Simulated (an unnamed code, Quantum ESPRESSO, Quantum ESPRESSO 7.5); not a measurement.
**1T-MgF2, 1 layer: biaxial strain by an ASE script**

Aim: band edges, gap and stiffness of 1T-MgF2, 1 layer under biaxial strain.

Program: Quantum ESPRESSO 7.5. Level of theory: plane-wave DFT, PBE, GBRV ultrasoft pseudopotentials (geometry by the unnamed code with PAW datasets; geometry under PBE). Results are calculated unless marked as measured.

## (1) Starting point

The cell holds 3 atoms: 2 F and 1 Mg. Cell: a = 3.100 Å, b = 3.100 Å, c = 16.789 Å, α = 90.0°, β = 90.0°, γ = 120.0°. It derives from MgF2. Vacuum lies along c.

This sheet is a model structure: its symmetry is held, and its stability is not tested here.

## (2) Geometry from the unnamed code

The geometry comes first, from a plane-wave PAW code, so that the later runs on this slab share one structure.

input.yaml reads:

```yaml
crystal:
  lattice:
    - [3.1, 0.0, 0.0]
    - [-1.55, 2.6846787517, 0.0]
    - [0.0, 0.0, 16.788854382]
  atoms:
    - { symbol: F, position: [0.6666666667, 0.3333333333, 0.446724942] }
    - { symbol: Mg, position: [0.0, 0.0, 0.5] }
    - { symbol: F, position: [0.3333333333, 0.6666666667, 0.553275058] }
kpoints:
  mp_grid: { grid: [12, 12, 1] }
hamiltonian:
  xc: pbe
scf:
  occupations: { method: fermi_dirac, width: 0.05 }
  convergence: { dr2_threshold: 1.0e-08 }
efield:
  axis: 3
  dipole_correction: true
  ramp_position: 0.97
  ramp_width: 0.04
relax:
  f_tol: 0.01
  cell: { fix: [c, alpha, beta] }
output:
  write_potential: true
  write_density: true
  volumetric_format: npy
```

Started as:

```
> dft run input.yaml --threads 2 --pin off --max-ram 4096MiB --backend cpu --events-out ev --progress --plain --runs-dir out
```

Planned after this: running the series; running the series: PBE, SSSP efficiency; by hand. Settings of the main run: cutoff 40 Ry, smearing, fd smearing, smearing width 0.002 Ry, SCF threshold 1.00e-9, maxstep 100, strains (-0.03, -0.015, 0, 0.015, 0.03), filled 12, k 12, k2 12, gbrv-pbe-1.5 potentials, 12×12×1 k-mesh, assume isolated esm, esm bc bc1.

Before running: what should come out for the C11 + C12, heights clamped, PBE, GBRV ultrasoft; gap on the mesh at zero strain, PBE, GBRV ultrasoft; and gap on the mesh at zero strain, PBE, SSSP efficiency?

The sheet's biaxial stiffness comes to 107 N/m and its gap at zero strain to 7.42 eV (PBE, GBRV ultrasoft). From −3 % to +3 % the gap on the mesh goes from 7.86 to 7.00 eV; it is indirect at every strain. Heights are clamped under strain, which makes a sheet with several atomic planes too stiff.

* C11 + C12, heights clamped, PBE, GBRV ultrasoft: 107 N/m
* gap on the mesh at zero strain, PBE, GBRV ultrasoft: 7.42 eV
* valence top below the vacuum at zero strain, PBE, GBRV ultrasoft: 9.76 eV
* shift of the valence top per unit biaxial strain, PBE, GBRV ultrasoft: 4.9 eV
* shift of the conduction bottom per unit biaxial strain, PBE, GBRV ultrasoft: -9.5 eV
* C11 + C12, heights clamped, PBE, SSSP efficiency: 109 N/m
* gap on the mesh at zero strain, PBE, SSSP efficiency: 7.42 eV
* valence top below the vacuum at zero strain, PBE, SSSP efficiency: 9.76 eV
* shift of the valence top per unit biaxial strain, PBE, SSSP efficiency: 4.8 eV
* shift of the conduction bottom per unit biaxial strain, PBE, SSSP efficiency: -9.5 eV

Semilocal gaps are too small.

Measured cost (PBE, MgF2, k-mesh 12×12×1), on shared hosts:

| program | run | atoms | cutoff | hardware | wall time |
| --- | --- | --- | --- | --- | --- |
| unnamed code | cell relaxation | 3 | 420 eV | 2 threads of Arm Neoverse V2 | 7 s |

[Logs are printed without paths, hosts, clocks, repeated set-up lines and the standing remarks that a program may print on its own settings, such as how far it seeks lower states.]

[Hosts, paths, dates, database ids (printed as entryN), source tags and the programs' standing remarks are cut or masked in the printed files.]

[Maps of the electrostatic potential energy from the unnamed code leave out the sawtooth potential of an applied field or a dipole correction, so their vacuum need not be flat; planar profiles and work functions include it.]
